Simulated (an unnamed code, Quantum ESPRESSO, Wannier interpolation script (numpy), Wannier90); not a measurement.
# 1T CrFI monolayer: anomalous Hall and Nernst conductivities from Wannier functions, part 3 of 3

How large a transverse current does the Berry curvature of 1T CrFI monolayer drive, and how does it follow the filling?

Quantum ESPRESSO and Wannier90; PBE, plane waves, spinors with spin–orbit coupling; Wannier interpolation.

So far. Step 4 (The state with spin–orbit coupling): The run ends ferromagnetic, in the typed pattern.

## (11) Berry-phase sums

Level of this step: Wannier interpolation of PBE plane-wave DFT on spinors with spin-orbit coupling, PseudoDojo norm-conserving fully relativistic potentials; rigid bands, intrinsic parts; majority spin along the axis (Wannier interpolation script (numpy)).

Now the model is summed over the zone. Several meshes show the convergence; the finer ones use the symmetry of the state to skip equivalent points.

A script takes Wannier90's subspace and gauge as they are, with no iterations of its own, and reads the exact spin matrices. Pairs of states closer than 0.02 eV are damped in the spin and orbital sums (the key broadening serves the optics alone). Meshes are rounded to multiples of the Wannier mesh, and the results are averaged over the point group, which imposes its zeros and equalities. The cell holds 15.9 Å along the normal, vacuum included. Logs give S/cm of that cell; tables and results give the sheet's conductance, and components with a current or field along the normal have no meaning. The axis is that of the majority spin, which the programs print as a positive magnetization.

The input, berry.in:

```
seed = w
model = wannier90
reduce_mesh = true
fermi_energy = -0.21298
temperature = 300
threads = 4
electrons = 20
moments = -0.000 -0.000 3.408  -0.000 0.000 0.033  0.000 -0.000 -0.087
meshes = 52 52 1  108 108 1  164 164 1
outer_window = -24.25 18.67
frozen_window = -24.25 2.79
broadening = 0.2
plane = -0.5 -0.5 -0.0  1 0 0  0 1 0
plane_points = 61
node_window = 0.2
node_mesh = 14
```

On the command line:

```console
$ python berry.py berry.in
```

Log:

```text
Wannier interpolation of Berry-phase quantities

 bands 94, functions 28, k-points 16 (4 4 1), neighbours 8
 states in the outer window: 88 to 93; frozen: 25 to 27
 subspace: Omega_I = 25.7654 A^2 [...]; least singular value of the projections 2.30e-01; [...]; share on the trial orbitals 0.9297
 total spread 30.2145 A^2
   n      centre (A)                     spread (A^2)
   1    0.0000    0.0004    9.2916     2.8641
   2    0.0001    0.0028    9.4854     1.9629
   3    0.0000    0.0032    8.2052     0.7999
   4    0.0011    0.0429    8.0672     1.3174
   5    0.0000    0.0085    8.2430     0.7390
   6   -0.0014    0.0298    8.2043     1.2215
[...]
sums are averaged over 6 operations of the point group (3 with time reversal)
 Fermi level of the model for 20 electrons at 300 K: -0.1726 eV (+40 meV from the typed one)
 model ready after 1 s

 anomalous Hall conductivity at the Fermi level (S/cm)
   mesh            T = 0: yz          zx          xy    |  T: yz          zx          xy       seconds   points summed
   52   52    1          0.0         0.0        -5.6  |         0.0         0.0        -2.9       0.9      2704
  108  108    1          0.0         0.0        -7.9  |         0.0         0.0        -3.0       0.8      2176
  164  164    1          0.0         0.0        -5.2  |         0.0         0.0        -2.7       1.6      4816
 mesh 52 52 1: spin Hall z:xy x:yz y:zx       3.7      -0.4      -3.2; orbital      35.8     -66.8     -56.9; Nernst   0.000   0.000   0.543
 mesh 108 108 1: spin Hall z:xy x:yz y:zx       3.8      -0.4      -3.2; orbital      36.7     -66.8     -57.2; Nernst   0.000   0.000   0.542
 mesh 164 164 1: spin Hall z:xy x:yz y:zx       3.6      -0.4      -3.2; orbital      36.3     -66.8     -57.1; Nernst   0.000   0.000   0.545
 largest part removed by the averaging on the shifted mesh 52 52 1 (noise of model and mesh): ahc 0, shc 0, ohc 4

 at the Fermi level, T = 300 K: states below 20.000, density of states 1.443 /eV a cell
 anomalous Nernst conductivity yz zx xy (A/(m K)):     0.000     0.000     0.545
 plasma energies xx yy zz (eV):    1.180    1.180    0.000
 spin moment of the model (muB):    0.000    0.000    4.003
 orbital moment about the atoms (muB):   0.0000   0.0000  -0.0340
 spin Hall conductivity ((hbar/e) S/cm); rows current, columns field
   x         4.8        0.0        0.0
             0.0       -4.8       -0.4
             0.0        3.2        0.0
   y         0.0       -4.8        0.4
            -4.8        0.0        0.0
            -3.2        0.0        0.0
   z         0.0        3.6        0.0
            -3.6        0.0        0.0
             0.0        0.0        0.0
 orbital (atom-centred) Hall conductivity ((hbar/e) S/cm); rows current, columns field
   x        81.9        0.0        0.0
             0.0      -81.9      -66.8
             0.0       57.1        0.0
   y         0.0      -81.9       66.8
           -81.9        0.0        0.0
           -57.1        0.0        0.0
   z         0.0       36.3        0.0
           -36.3        0.0        0.0
             0.0        0.0        0.0
 Berry curvature dipole D_ab:   0.0000   0.0038   0.0000  -0.0038   0.0000   0.0000   0.0000   0.0000   0.0000

[...]
curvature map on 61 x 61 points: largest |Omega| x y z (A^2)        1.8        1.9       18.8

 touching points of neighbouring bands within 0.2 eV: 0 found (0 s; the search isn't exhaustive)
    k (fractional)              lower band  E-EF (eV)  Chern number

 done after 6 s
```

Elapsed: 6.1 s, on 4 threads of Arm Neoverse V2, shared host; peak memory 0.14 GiB; 17 s of CPU time.

Counting electrons on the dense mesh moves the Fermi energy by +40 meV from the typed one; the mesh and smearing of the self-consistent run and the miss of the model all enter. All sums of the script use the moved value.

The model follows the run's bands within 1.5 eV of the Fermi energy to 14 meV r.m.s. and 53 meV at worst, inside the 50 and 400 meV that were set as limits.

On the meshes from coarse to fine the Hall conductance at 300 K reads -0.012, -0.012 and -0.011 e²/h. The value is small, and the last step changes it by about 0.001.

On the meshes from coarse to fine the spin Hall component z:xy at 300 K reads 0.015, 0.016 and 0.015 (hbar/e) e²/h. The value is small, and the last step changes it by about 8.2e-4.

T = 300 K, mesh [164, 164, 1]. Anomalous Hall conductivity, xy against shift of the Fermi energy, zero at the neutral filling:

```csv
shift of the Fermi energy (eV),"anomalous Hall conductivity, xy (e²/h)"
-1.50,0.426
-1.40,0.243
-1.30,-0.001
-1.20,-0.848
-1.10,-0.18
-1.00,-0.004
-0.90,0
-0.80,0
-0.65,0.011
-0.55,0.019
-0.45,0.031
-0.35,0.086
-0.25,0.388
-0.15,0.021
-0.05,0.146
0.00,-0.011
0.05,-0.161
0.15,-0.399
0.25,-0.537
0.35,-0.441
0.45,-0.253
0.55,-0.087
0.65,-0.01
0.80,0
0.90,0
1.00,0
1.10,0
1.20,0
1.30,0
1.40,0
1.50,0.004
```

T = 300 K, mesh [164, 164, 1]. The spin Hall conductivity, z:xy by shift of the Fermi energy, zero at the neutral filling:

shift of the Fermi energy (eV), spin Hall conductivity, z:xy ((hbar/e) e²/h) and a bar from the least value:
```
    -1.50      0.206 ######################
    -1.40     -0.003 ########
    -1.35      0.000 ########
    -1.25      0.175 ####################
    -1.20      0.334 ##############################
    -1.10      0.080 ##############
    -1.00      0.008 #########
    -0.95      0.007 #########
    -0.85      0.006 #########
    -0.75      0.006 #########
    -0.70      0.004 #########
    -0.60     -0.001 ########
    -0.55     -0.003 ########
    -0.45     -0.009 ########
    -0.35     -0.036 ######
    -0.30     -0.099 ##
    -0.20     -0.131 
    -0.10     -0.073 ####
    -0.05     -0.065 ####
     0.00      0.015 #########
     0.05      0.089 ##############
     0.10      0.149 ##################
     0.20      0.256 #########################
     0.30      0.258 #########################
     0.35      0.224 #######################
     0.45      0.129 #################
     0.55      0.046 ###########
     0.60      0.020 ##########
     0.70      0.003 #########
     0.75      0.002 #########
     0.85      0.002 #########
     0.95      0.002 #########
     1.00      0.002 #########
     1.10      0.002 #########
     1.20      0.002 #########
     1.25      0.002 #########
     1.35      0.002 #########
     1.40      0.002 #########
     1.50      0.001 #########
```

Sign(Ω) log10(1 + |Ω|/Å²), Ω along z of the filled states over k along [1.0, 0.0, 0.0] and k along [0.0, 1.0, 0.0].

Ten even steps from '0' (-0.90) to '9' (1.19), each cell a mean:
```
146765444456762000112333221000
013554233323553100122333332100
002332134440233210112333333211
111333211320133321112334443322
221344332101234443212333444332
333455554555555555533333333333
234446666677776666644332333332
223444788876566788854432222222
011356899754444468997652111111
001345678755444455787654210000
012334456764444444577554432100
334433345675444444457654333443
777642223467444444457653222467
777763110136764454457752001257
666665234202567765687652034335
555555433430245689987652024424
444444443341134568997553213324
544444445431133456866654321135
654444445566433345544554433466
665544445567753322334443233467
776554445566763211123332111136
377665545566763000112232210002
```
Columns: k along [1.0, 0.0, 0.0] from -0.5 to 0.5; rows upwards: k along [0.0, 1.0, 0.0] from -0.5 to 0.5.

## (12) Spin Hall conductivity by postw90

postw90 gives one component by its own formula, as a check of size and sign.

The input, w.win:

```
(the same file with)
berry = true
berry_task = shc
shc_method = qiao
berry_kmesh = 48 48 1
shc_alpha = 1
shc_beta = 2
shc_gamma = 3
kubo_adpt_smr = false
kubo_smr_fixed_en_width = 0.02
fermi_energy_min = -1.2130
fermi_energy_max = 0.7870
fermi_energy_step = 0.1
```

On the command line:

```console
$ OMP_NUM_THREADS=1 mpirun -n 4 postw90.x w > shc.out
```

Log:

```text
[excerpt: banners, tables of k-points and intermediate centres left out]
                                    SYSTEM
                                    ------
                              Lattice Vectors (Ang)
                    a_1     3.714387  -0.000000   0.000000
                    a_2    -1.857193   3.216753  -0.000000
                    a_3     0.000000  -0.000000  15.870000
                   Unit Cell Volume:     189.61899  (Ang^3)
                        Reciprocal-Space Vectors (Ang^-1)
                    b_1     1.691581   0.976635   0.000000
                    b_2     0.000000   1.953269   0.000000
                    b_3     0.000000   0.000000   0.395916
 *----------------------------------------------------------------------------*
 |   Site       Fractional Coordinate          Cartesian Coordinate (Ang)     |
 +----------------------------------------------------------------------------+
 | cr   1   0.00000   0.00000   0.52105   |    0.00000   0.00000   8.26906    |
 | f    1   0.33333   0.66667   0.56989   |   -0.00000   2.14450   9.04418    |
 | i    1   0.66667   0.33333   0.40906   |    1.85719   1.07225   6.49176    |
 *----------------------------------------------------------------------------*
 *-------------------------------- POSTW90 -----------------------------------*
 |  Number of Wannier Functions               :                28             |
 |  Number of electrons per state             :                 1             |
 |  Scissor shift applied to conduction bands :             0.000             |
 |  Number of valence bands                   :       not defined             |
 |  Fermi energy     :      21 steps from   -1.213 to    0.787 eV             |
 |  Output verbosity (1=low, 5=high)          :                 1             |
[... cut ...]
 +----------------------------------------------------------------------------+
 | Completeness relation is fully satisfied [Eq. (B1), PRB 56, 12847 (1997)]  |
 +----------------------------------------------------------------------------+
 |                  b_k Vectors (Ang^-1) and Weights (Ang^2)                  |
 |                  ----------------------------------------                  |
 |            No.         b_k(x)      b_k(y)      b_k(z)        w_b           |
 |            ---        --------------------------------     --------        |
 +----------------------------------------------------------------------------+
 |                           b_k Directions (Ang^-1)                          |
 |                           -----------------------                          |
 |            No.           x           y           z                         |
 |            ---        --------------------------------                     |
 +----------------------------------------------------------------------------+
 Reading restart information from file w.chk :
 written on   at 21:24:25 ... done
 Reading overlaps from w.mmn in get_AA_R
 Reading spin matrices from w.spn in get_SS_R : Created
 Reading spin matrices from w.spn in get_SHC_R : Created
 Reading overlaps from w.mmn in get_SHC_R
 Properties calculated in module  b e r r y
   * Spin Hall Conductivity
     Qiao's SHC (Phys.Rev.B 98.214402)
     Fermi energy scan
 Calculation started
 Interpolation grid: 48 48 1
 Using fixed smearing
       fixed smearing width    0.020 eV
 Output data files related to Spin Hall conductivity:
   * w-shc-fermiscan.dat
 All done: postw90 exiting
```

T = 0 K, mesh [48, 48, 1]. Table of spin Hall conductivity, z:xy by shift of the Fermi energy, zero at the Fermi energy typed for the model:

```csv
shift of the Fermi energy (eV),"spin Hall conductivity, z:xy ((hbar/e) e²/h)"
-1.000,0.004
-0.900,0.004
-0.800,0.004
-0.700,0.004
-0.600,-0.003
-0.500,-0.007
-0.400,-0.011
-0.300,-0.025
-0.200,-0.354
-0.100,-0.031
0.000,-0.069
0.100,0.109
0.200,0.199
0.300,0.279
0.400,0.226
0.500,0.125
0.600,0.034
0.700,0.002
0.800,0.002
0.900,0.002
1.000,0.002
```

The scan is centred on the Fermi energy typed for the model. At zero temperature and on this coarse mesh it is a rough check: at zero shift it gives -0.069 against 0.015 from the script's dense sum, whose Fermi energy is moved by +40 meV, the other sign, so this small value isn't confirmed.

## (13) Results

```
state                                                     : ferromagnetic
anomalous Hall conductivity at 300 K, σ_xy                : -0.011 e²/h
anomalous Nernst conductivity at 300 K                    : 0.86 nA/K, in doubt
spin Hall conductivity z:xy (spin:current,field) at 300 K : 0.015 (hbar/e) e²/h
Wannier functions                                         : 28, miss along the path 14 meV r.m.s. near the Fermi energy
```

At 300 K the intrinsic Hall conductivity of the sheet is -0.011 e²/h. The spin Hall conductivity z:xy is 0.015 (hbar/e) e²/h. Within ±1.0 eV this spin Hall component is largest in size, about 0.27, with the Fermi energy shifted by 0.25 eV, and it changes sign in that range; away from zero shift the mesh wasn't checked. In doubt: the Nernst value (not checked against a second model). A shift of the Fermi energy by ±0.1 eV moves the largest component between -0.282 and 0.147 e²/h, so doping, disorder or another functional can change it much. The curvature on the map reaches about 19 Å². In the results only the spin Hall component with the spin along the moments is given; where spin–orbit splittings are small, it also hangs on the damping of close pairs (0.02 eV here). Only the intrinsic part is computed; wherever there are carriers, scattering adds side-jump and skew parts of either sign. The typed magnetic state was kept; it was not shown to be the lowest, and a real sample may order otherwise. Without a Hubbard U, semilocal functionals describe the d shells of such compounds poorly.

[Logs and program files are shortened in this print: banners, set-up blocks, solver, clock and traceback lines can be left out without a mark of their own.]

[Logs are printed without paths, hosts, clocks, repeated set-up lines and the standing remarks that a program may print on its own settings, such as how far it seeks lower states.]

[Hosts, paths, dates, database ids (printed as entryN), source tags and the programs' standing remarks are cut or masked in the printed files.]

[Where a cell is said to come from a database of computed structures, the database is the Materials Project.]

[Lattice constants of own cells that a recipe calls measured were typed without a cited source.]

[This study's Quantum ESPRESSO runs used version 7.5.]
